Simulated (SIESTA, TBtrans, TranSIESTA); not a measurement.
# 11 atomic layers of GaAs(001), As-terminated, between Al(100) leads (relaxed at zero bias, lead layers held): electron transport, part 2 of 4

Aim: how much does the transmission of 11 atomic layers of GaAs(001), As-terminated, between Al(100) leads (relaxed at zero bias, lead layers held) hang on the level of theory, and what does each level cost? The current runs along the third cell vector; the first and last atoms are layers of the leads.

SIESTA 5.4.2, TranSIESTA 5.4.2 and TBtrans 5.4.2; PBE, numerical atomic orbitals (DZP), PseudoDojo norm-conserving files converted to PSML; other levels are named step by step (the session's first sound run).

So far. Step 2 (Relaxing the channel): The path lists 10 of the run's 11 geometries; the energy of the last one is missing from the table. From the first geometry to the last the energy changes by -1.31 eV. Step 3 (The electrode): SIESTA lists orbital radii in bohr. The longest on the lead's atoms, 7.97 bohr, is 4.22 Å, so two such orbitals overlap up to 8.43 Å; the nearest atoms of layers two apart are 10.30 Å apart.

## Step 4: The junction at zero bias

This step: PBE, numerical atomic orbitals (DZP), PseudoDojo norm-conserving files converted to PSML; open system by non-equilibrium Green functions (TranSIESTA 5.4.2).

System of this step: 11 atomic layers of GaAs(001), As-terminated, between Al(100) leads as built, then relaxed. The cell holds 37 atoms: 26 Al, 6 As and 5 Ga. Its edges and angles: a = 4.040 Å, b = 4.040 Å, c = 41.575 Å, α = 90.0°, β = 90.0°, γ = 90.0°. Regions: left electrode layer, 8 atoms (8 Al); scattering region, 21 atoms (10 Al, 6 As and 5 Ga); right electrode layer, 8 atoms (8 Al). The structure's axis is c.

The scattering region is made self-consistent with the leads attached; the density comes from a contour in the complex plane, and the charge is free to flow in or out.

Contents of DEV.fdf:

```
SystemLabel DEV
NumberOfAtoms 37
NumberOfSpecies 3
%block ChemicalSpeciesLabel
  1 13 Al
  2 33 As
  3 31 Ga
%endblock ChemicalSpeciesLabel
LatticeConstant 1.0 Ang
%block LatticeVectors
  4.040000 0.000000 0.000000
  0.000000 4.040000 0.000000
  0.000000 0.000000 41.574798
%endblock LatticeVectors
AtomicCoordinatesFormat Ang
%block AtomicCoordinatesAndAtomicSpecies
  0.000000 0.000000 1.010000 1
  2.020000 2.020000 1.010000 1
  2.020000 0.000000 3.030000 1
  0.000000 2.020000 3.030000 1
  0.000000 0.000000 5.050000 1
  2.020000 2.020000 5.050000 1
  2.020000 0.000000 7.070000 1
  0.000000 2.020000 7.070000 1
  0.000000 0.000000 8.905680 1
  2.020000 2.020000 9.001085 1
  2.020000 -0.000000 10.766076 1
  -0.000000 2.020000 10.946999 1
  0.000002 0.000000 12.643014 2
  2.020001 -0.000000 14.186917 3
  2.020002 2.020001 15.590541 2
  -0.000005 2.020001 17.000628 3
  0.000005 -0.000001 18.391754 2
  2.020001 0.000001 19.777039 3
  2.020001 2.020002 21.164723 2
  0.000001 2.019998 22.553290 3
  -0.000003 0.000002 23.956597 2
  2.020002 -0.000001 25.367189 3
  2.020003 2.019998 26.918635 2
  2.020000 -0.000000 28.796144 1
  0.000000 2.020000 28.616652 1
  0.000000 0.000000 30.570980 1
  2.020000 2.020000 30.670156 1
  2.020000 0.000000 32.539417 1
  0.000000 2.020000 32.554793 1
  0.000000 0.000000 34.504798 1
  2.020000 2.020000 34.504798 1
  2.020000 0.000000 36.524798 1
  0.000000 2.020000 36.524798 1
  0.000000 0.000000 38.544798 1
  2.020000 2.020000 38.544798 1
  2.020000 0.000000 40.564798 1
  0.000000 2.020000 40.564798 1
%endblock AtomicCoordinatesAndAtomicSpecies
XC.Functional GGA
XC.Authors PBE
PAO.BasisSize DZP
PAO.EnergyShift 0.01 Ry
PAO.SplitNorm 0.15
Mesh.Cutoff 250 Ry
ElectronicTemperature 300 K
Spin non-polarized
MaxSCFIterations 200
SCF.MustConverge true
SCF.DM.Tolerance 0.002
SCF.H.Tolerance 0.03 eV
TS.SCF.DM.Tolerance 0.0001
TS.SCF.H.Tolerance 2.205e-04 Ry
SCF.Mixer.Method Pulay
SCF.Mixer.Weight 0.05
SCF.Mixer.History 10
WriteMullikenPop 1
%block kgrid.MonkhorstPack
  6 0 0 0.0
  0 6 0 0.0
  0 0 2 0.0
%endblock kgrid.MonkhorstPack
%block TS.Elecs
  Left
  Right
%endblock TS.Elecs
%block TS.Elec.Left
  HS ELEC.TSHS
  DM-init bulk
  chemical-potential Left
  semi-inf-direction -A3
  electrode-position 1
  bulk true
  Eta 0.0001 eV
  Out-of-core true
  tbt.Out-of-core false
%endblock TS.Elec.Left
%block TS.Elec.Right
  HS ELEC.TSHS
  DM-init bulk
  chemical-potential Right
  semi-inf-direction +A3
  electrode-position end -1
  bulk true
  Eta 0.0001 eV
  Out-of-core true
  tbt.Out-of-core false
%endblock TS.Elec.Right
%block TS.ChemPots
  Left
  Right
%endblock TS.ChemPots
%block TS.ChemPot.Left
  mu V/2
  contour.eq
    begin
      C-Left
      T-Left
    end
%endblock TS.ChemPot.Left
%block TS.Contour.C-Left
  part circle
  from -60.0 eV + V/2 to -10 kT + V/2
  points 40
  method g-legendre
%endblock TS.Contour.C-Left
%block TS.Contour.T-Left
  part tail
  from prev to inf
  points 10
  method g-fermi
%endblock TS.Contour.T-Left
%block TS.ChemPot.Right
  mu -V/2
  contour.eq
    begin
      C-Right
      T-Right
    end
%endblock TS.ChemPot.Right
%block TS.Contour.C-Right
  part circle
  from -60.0 eV - V/2 to -10 kT - V/2
  points 40
  method g-legendre
%endblock TS.Contour.C-Right
%block TS.Contour.T-Right
  part tail
  from prev to inf
  points 10
  method g-fermi
%endblock TS.Contour.T-Right
TS.Elecs.Neglect.Principal true
TS.Contours.Eq.Pole 2.5 eV
%block TS.Contours.nEq
  neq
%endblock TS.Contours.nEq
%block TS.Contour.nEq.neq
  part line
  from -|V|/2 - 5 kT to |V|/2 + 5 kT
  delta 0.02 eV
  method mid-rule
%endblock TS.Contour.nEq.neq
Diag.ParallelOverK true
SaveElectrostaticPotential true
DM.UseSaveDM true
SolutionMethod transiesta
TS.Voltage 0 eV
TS.SCF.dQ.Converge false
TS.Contours.nEq.Eta 0.005 eV
```

On the command line:

```
OMP_NUM_THREADS=1 mpirun -n 4 siesta DEV.fdf > dzp.scf0.out
```

What it wrote:

```text
[set-up: chosen lines alone; mixer, timer, moment and ruler lines and repeats of a warning are left out throughout]
                           *  WELCOME TO SIESTA  *
reinit: Reading from file DEV.fdf
reinit: System Label: DEV
Semicore shell(s) with 10 electrons included in the valence for As
Semicore shell(s) with 10 electrons included in the valence for Ga
# WARNING: This information might be incomplete!
siesta: System type = bulk
initatomlists: Number of atoms, orbitals, and projectors:     37   536   666
redata: Spin configuration                          = none
redata: Mesh Cutoff                                 =   250.0000 Ry
redata: Max. number of SCF Iter                     =      200
Total number of electrons:   233.000000
siesta: k-grid: Number of k-points = 46
Electrode: Left has very few k-points in the semi-infinite direction, at least 20 is recommended.
ts: Voltage                                         =    0.0000 Volts
ts: Electronic temperature                          =  300.000000 K
ts: Solution method                                 =    BTD
ts:           >> Electrodes <<
ts: >> Left
ts:   Semi-infinite direction for electrode         = negative wrt. E3
ts:   Chemical shift                                =    0.000000 eV
ts:   Electronic temperature                        =  300.000000 K
ts:   Bulk H, S in electrode region                 =    T
ts: >> Right
ts:   Semi-infinite direction for electrode         = positive wrt. E3
ts:   Chemical shift                                =    0.000000 eV
ts:   Electronic temperature                        =  300.000000 K
ts:   Bulk H, S in electrode region                 =    T
ts:            >> Residual contour <<
ts:    Number of poles                              =   16
ts:          >> Equilibrium contour <<
 Left principal cell is perfect!
 Right principal cell is perfect!
Attempting to read DM, EDM from TSDE file... Failed...
Attempting to read DM from file... Failed...
transiesta: Initialization run using siesta
InitMesh: MESH = 40 x 40 x 400 = 640000
InitMesh: Mesh cutoff (required, used) =   250.000   255.836 Ry
[...]
iscf     Eharris(eV)        E_KS(eV)     FreeEng(eV)     dDmax    Ef(eV) dHmax(eV)
   scf:    1   -29065.483953   -29280.648020   -29280.672931  1.753285 -4.418836106.539740
   scf:    2   -24430.856696   -27902.252937   -27902.286918  0.747714 -6.377665503.475614
   scf:    3   -29245.161657   -29346.295471   -29346.316508  0.672380 -4.536872 23.953573
   scf:    4   -29338.950154   -29345.213027   -29345.235104  0.038832 -4.589839 23.582481
   scf:    5   -29348.454581   -29348.509261   -29348.530923  0.020745 -4.606275 14.376726
   scf:    6   -29349.926535   -29349.417271   -29349.440251  0.013489 -4.685832  6.033984
   scf:    7   -29349.661242   -29349.616911   -29349.640935  0.011675 -4.719803  1.688103
   scf:    8   -29349.892633   -29349.765272   -29349.789544  0.019293 -4.735078  1.171640
   scf:    9   -29349.875337   -29349.840351   -29349.864703  0.022699 -4.750400  2.799915
   scf:   10   -29349.578968   -29349.818868   -29349.843873  0.033234 -4.847997  3.831399
   scf:   11   -29349.484926   -29349.837963   -29349.862812  0.018949 -4.821171  4.250736
   scf:   12   -29349.958241   -29349.927044   -29349.952136  0.005521 -4.848401  1.074684
[... 69 further cycles ...]
ts-scf:   63   -29867.950182   -29867.612623   -29867.612623  0.004911 -4.887899  0.327488
ts-q:         D        E1        C1        E2        C2         dQ
ts-q:   183.235    21.608     1.903    21.608     2.241 -0.137E-01
ts-scf:   64   -29867.496869   -29867.557068   -29867.557068  0.001082 -4.887899  0.149304
ts-q:   183.235    21.608     1.899    21.608     2.240 -0.176E-01
ts-scf:   65   -29867.477696   -29867.518835   -29867.518835  0.001517 -4.887899  0.064513
ts-q:   183.234    21.608     1.896    21.608     2.240 -0.223E-01
ts-scf:   66   -29867.427769   -29867.475102   -29867.475102  0.001236 -4.887899  0.092918
ts-q:   183.236    21.608     1.897    21.608     2.240 -0.197E-01
ts-scf:   67   -29867.533630   -29867.503540   -29867.503540  0.000899 -4.887899  0.018465
ts-q:   183.236    21.608     1.897    21.608     2.240 -0.196E-01
ts-scf:   68   -29867.506650   -29867.505038   -29867.505038  0.000128 -4.887899  0.002935
ts-q:   183.236    21.608     1.897    21.608     2.240 -0.195E-01
ts-scf:   69   -29867.507267   -29867.506138   -29867.506138  0.000178 -4.887899  0.003430
ts-q:   183.236    21.608     1.897    21.608     2.240 -0.195E-01
ts-scf:   70   -29867.506868   -29867.506492   -29867.506492  0.000139 -4.887899  0.003823
ts-q:   183.236    21.608     1.897    21.608     2.240 -0.192E-01
ts-scf:   71   -29867.513113   -29867.509695   -29867.509695  0.000103 -4.887899  0.005741
ts-q:   183.236    21.608     1.897    21.608     2.240 -0.194E-01
ts-scf:   72   -29867.505452   -29867.507639   -29867.507639  0.000048 -4.887899  0.004610
ts-q:   183.235    21.608     1.897    21.608     2.240 -0.194E-01
ts-scf:   73   -29867.505885   -29867.506786   -29867.506786  0.000085 -4.887899  0.003696
ts-q:   183.235    21.608     1.897    21.608     2.240 -0.195E-01
ts-scf:   74   -29867.505236   -29867.506040   -29867.506040  0.000055 -4.887899  0.001647
SCF Convergence by DM+H criterion
max |DM_out - DM_in|         :     0.0000545392
max |H_out - H_in|      (eV) :     0.0016468870
     Q(TS) - Q(dev)          :    -0.0195135377
SCF cycle converged after 74 iterations
[...]
siesta: E_KS(eV) =           -29352.1514
[...]
Max    0.847832    constrained
[...]
Max    0.847832    constrained
[...]
transiesta: Charge distribution, target =    233.00000
Total charge                  [Q]  :    232.98049
Device                        [D]  :    183.23543
Left                          [E1] :    21.60762
Left                 / device [C1] :     1.89721
Right                         [E2] :    21.60762
Right                / device [C2] :     2.24023
Other                         [O]  :      2.39238
Excess charge                [dQ]  : -1.95135E-02
[...]
siesta: Final energy (eV):
siesta:  Band Struct. =   -4673.532399
siesta:       Kinetic =   21610.712961
siesta:       Hartree =   96204.659004
siesta:         Edftu =       0.000000
siesta:       Eso     =       0.000000
siesta:    Ext. field =       0.000000
siesta:         Exch. =   -7042.954727
siesta:         Corr. =    -460.520434
siesta:     Bulk bias =       0.000000
siesta:   Exch.-corr. =   -7503.475160
siesta:  Ion-electron = -213459.801504
siesta:       Ion-ion =   73795.753318
siesta:       Ekinion =       0.000000
siesta: D3 dispersion =       0.000000
siesta:         Total =  -29352.151382
ts:         E-dN  =       0.000000
ts:     Band Stru =   -4249.890819
ts:       Kinetic =   21255.731916
ts:      Ion-elec = -213620.175117
ts:         Total =  -29867.506040
siesta:         Fermi =      -4.887899
[...]
WARNING: BASIS_ENTHALPY and BASIS_HARRIS_ENTHALPY files are deprecated. They will be removed in future releases.
[...]
Job completed
Job completed
```

It took 19 min on 4 MPI ranks of Arm Neoverse V1, shared host; peak memory 1.8 GiB.

Numbers from this step:

```
orbitals                         : 536
excess charge of the open region : -0.0195 e
```

The open region is not held to a fixed charge; it ends 0.019 electron under neutrality, which is small.

## Step 5: T(E) at 0 V

This step: PBE, numerical atomic orbitals (DZP), PseudoDojo norm-conserving files converted to PSML; open system by non-equilibrium Green functions (TBtrans 5.4.2).

With the Hamiltonian fixed, the transmission follows on an energy grid along the real axis; no further self-consistency is needed.

Contents of TBT.fdf:

```
TS.Voltage 0 eV
%block TBT.k
  12 0 0 0.0
  0 12 0 0.0
  0 0 1 0.0
%endblock TBT.k
%block TBT.Contour.line
  from -0.62 eV to 0.62 eV
  delta 0.04 eV
  method mid-rule
%endblock TBT.Contour.line
TBT.T.Bulk true
TBT.DOS.Gf true
TBT.T.Eig 0
TBT.Elecs.Eta 0.0001 eV
%include DEV.fdf
```

On the command line:

```
OMP_NUM_THREADS=1 mpirun -n 4 tbtrans TBT.fdf > dzp.tbt0.out
```

What it wrote:

```text
[set-up: chosen lines alone; mixer, timer, moment and ruler lines and repeats of a warning are left out throughout]
                           *  WELCOME TO TBtrans  *
reinit: Reading from file TBT.fdf
reinit: System Label: DEV
tbt: Number of transport k-points = 74
tbt: Electronic temperature (reference)             =  300.0000 K
tbt: No applied bias
tbt:           >> Electrodes <<
tbt: >> Left
tbt:   Chemical shift                               =    0.000000 eV
tbt:   Electronic temperature                       =  300.000000 K
tbt:   Electrode self-energy imaginary Eta          =  0.1000E-03 eV
tbt: >> Right
tbt:   Chemical shift                               =    0.000000 eV
tbt:   Electronic temperature                       =  300.000000 K
tbt:   Electrode self-energy imaginary Eta          =  0.1000E-03 eV
ts:              >> TBtrans contour <<
 Left principal cell is perfect!
 Right principal cell is perfect!
Region (21): [A]-device
  [ 9 -- 29 ]
  [ 1 -- 8 ]
  [ 9 -- 14 ]
  [ 30 -- 37 ]
  [ 23 -- 29 ]
Region (4): [TRI] device region
tbt: [memory] sum of electrode and sparse: 25.405 MB
tbt: Estimated file size of DEV.TBT.nc: 4.725 MB
[...]
Currents (ensure entire Fermi function window):
Left -> Right, V [V] / I [A]:  0.00000     V /  0.00000     A
Left -> Right, V [V] / P [W]:  0.00000     V /  0.00000     W
```

The job ended after 87 s (4 MPI ranks; peak memory 0.27 GiB).

This step gave:

* transmission at the Fermi level: 0.03579
* open channels of the lead: 3.173
* conductance: 0.03742 G₀
* conductance per area: 1.78e13 S/m²

One spin. Transmission against energy, zero at the Fermi level:

energy (eV), transmission and a bar from the least value:
```
   -0.600     0.0200 ##
   -0.560     0.0171 
   -0.520     0.0174 
   -0.480     0.0200 ##
   -0.440     0.0223 ###
   -0.400     0.0256 #####
   -0.360     0.0312 ########
   -0.320     0.0329 #########
   -0.280     0.0363 ###########
   -0.240     0.0512 ####################
   -0.200     0.0514 ####################
   -0.160     0.0636 ###########################
   -0.120     0.0451 ################
   -0.080     0.0413 ##############
   -0.040     0.0381 ############
    0.000     0.0358 ###########
    0.040     0.0351 ##########
    0.080     0.0417 ##############
    0.120     0.0426 ###############
    0.160     0.0425 ###############
    0.200     0.0471 ##################
    0.240     0.0495 ###################
    0.280     0.0477 ##################
    0.320     0.0555 ######################
    0.360     0.0685 ##############################
    0.400     0.0655 ############################
    0.440     0.0594 #########################
    0.480     0.0587 ########################
    0.520     0.0581 ########################
    0.560     0.0611 ##########################
    0.600     0.0670 #############################
```

At the mean Fermi level; k in fractions of b1, b2. Transmission by k, the first 40 of 74 rows:

```
      k1       k2    weight         t
 -0.4167        0   0.01389   0.01829
 -0.3333        0   0.01389     0.167
   -0.25        0   0.01389    0.1245
 -0.1667        0   0.01389   0.08076
-0.08333        0   0.01389    0.4493
       0        0  0.006944    0.5668
     0.5        0  0.006944   3.01e-5
 -0.4167  0.08333   0.01389  0.001388
 -0.3333  0.08333   0.01389   0.04127
   -0.25  0.08333   0.01389  0.003933
 -0.1667  0.08333   0.01389   0.00336
-0.08333  0.08333   0.01389   0.03755
       0  0.08333   0.01389    0.4984
 0.08333  0.08333   0.01389   0.03755
  0.1667  0.08333   0.01389   0.00336
    0.25  0.08333   0.01389  0.003933
  0.3333  0.08333   0.01389   0.04127
  0.4167  0.08333   0.01389  0.001388
     0.5  0.08333   0.01389   1.45e-4
 -0.4167   0.1667   0.01389   7.85e-4
 -0.3333   0.1667   0.01389  0.001764
   -0.25   0.1667   0.01389  0.005082
 -0.1667   0.1667   0.01389  0.008448
-0.08333   0.1667   0.01389     0.004
       0   0.1667   0.01389   0.09256
 0.08333   0.1667   0.01389     0.004
  0.1667   0.1667   0.01389  0.008448
    0.25   0.1667   0.01389  0.005082
  0.3333   0.1667   0.01389  0.001764
  0.4167   0.1667   0.01389   7.85e-4
     0.5   0.1667   0.01389  0.001875
 -0.4167     0.25   0.01389   7.99e-4
 -0.3333     0.25   0.01389  0.007553
   -0.25     0.25   0.01389  0.003795
 -0.1667     0.25   0.01389  0.005314
-0.08333     0.25   0.01389  0.003281
       0     0.25   0.01389    0.1462
 0.08333     0.25   0.01389  0.003281
  0.1667     0.25   0.01389  0.005314
    0.25     0.25   0.01389  0.003795
```

Mulliken DOS an atom, one spin over height of the atomic layer and energy from the Fermi level.

Ten even steps from '_' (0.01 states/eV) to '@' (0.88 states/eV), each cell a mean:
```
..::....______________....::....
..::....______________....::....
::::::::______________....::::..
::::....______________....::....
..::....______________....::....
::::....______________....::::..
..::....______________....::....
::::::::..____________....::....
::::....______________....::::..
::::....______________....::::::
..::....______________....::::..
......________________......::..
..::..__________________....::..
..::....____________......::::::
::--::::______________....::::..
++@@@@@@--____________....::::..
......__________________........
......__________________........
......__________________....::..
......__________________....::..
......__________________........
......__________________....::..
```
Columns: height of the atomic layer (Å) from 8.95 to 32.5 (not evenly spaced); rows upwards: energy from the Fermi level (eV) from -0.6 to 0.6.

One spin. The open channels of the lead by energy, zero at the Fermi level:

```
energy (eV)  open channels of the lead
     -0.600                       3.06
     -0.560                       3.01
     -0.520                       3.01
     -0.480                       3.01
     -0.440                       3.01
     -0.400                       3.06
     -0.360                       3.12
     -0.320                       3.14
     -0.280                       3.14
     -0.240                       3.20
     -0.200                       3.26
     -0.160                       3.26
     -0.120                       3.26
     -0.080                       3.31
     -0.040                       3.31
      0.000                       3.17
      0.040                       3.23
      0.080                       3.23
      0.120                       3.17
      0.160                       3.13
      0.200                       3.13
      0.240                       3.13
      0.280                       3.19
      0.320                       3.35
      0.360                       3.35
      0.400                       3.35
      0.440                       3.30
      0.480                       3.33
      0.520                       3.55
      0.560                       3.55
      0.600                       3.66
```

One spin; device region. The density of states, device by energy, zero at the Fermi level; read off at these points:

| energy (eV) | density of states, device (states/eV) |
| --- | --- |
| -0.600 | 2.28 |
| -0.560 | 2.20 |
| -0.520 | 2.19 |
| -0.480 | 2.28 |
| -0.440 | 2.39 |
| -0.400 | 2.36 |
| -0.360 | 2.29 |
| -0.320 | 2.27 |
| -0.280 | 2.27 |
| -0.240 | 9.17 |
| -0.200 | 2.42 |
| -0.160 | 3.44 |
| -0.120 | 2.57 |
| -0.080 | 2.44 |
| -0.040 | 2.39 |
| 0.000 | 2.50 |
| 0.040 | 2.47 |
| 0.080 | 2.68 |
| 0.120 | 2.61 |
| 0.160 | 2.65 |
| 0.200 | 3.38 |
| 0.240 | 2.64 |
| 0.280 | 2.52 |
| 0.320 | 2.96 |
| 0.360 | 2.77 |
| 0.400 | 2.75 |
| 0.440 | 2.94 |
| 0.480 | 3.15 |
| 0.520 | 2.69 |
| 0.560 | 2.65 |
| 0.600 | 2.71 |

The conductance is 0.0374 G0. By hand: With G0 = 2e²/h = 77.48 µS, G = 0.0374 × 77.48 µS = 2.90 µS, a resistance of 345 kΩ a cell. Per area that is a resistance of 0.0563 Ω µm². The largest transmission lies at normal incidence, 0.57.

(Continued in part 3 of 4.)

[Logs are printed without paths, hosts, clocks, repeated set-up lines and the standing remarks that a program may print on its own settings, such as how far it seeks lower states.]

[Hosts, paths, dates, database ids (printed as entryN), source tags and the programs' standing remarks are cut or masked in the printed files.]

[The hand estimate by Mott's formula is printed only where it lies within 25 % of the full integral.]
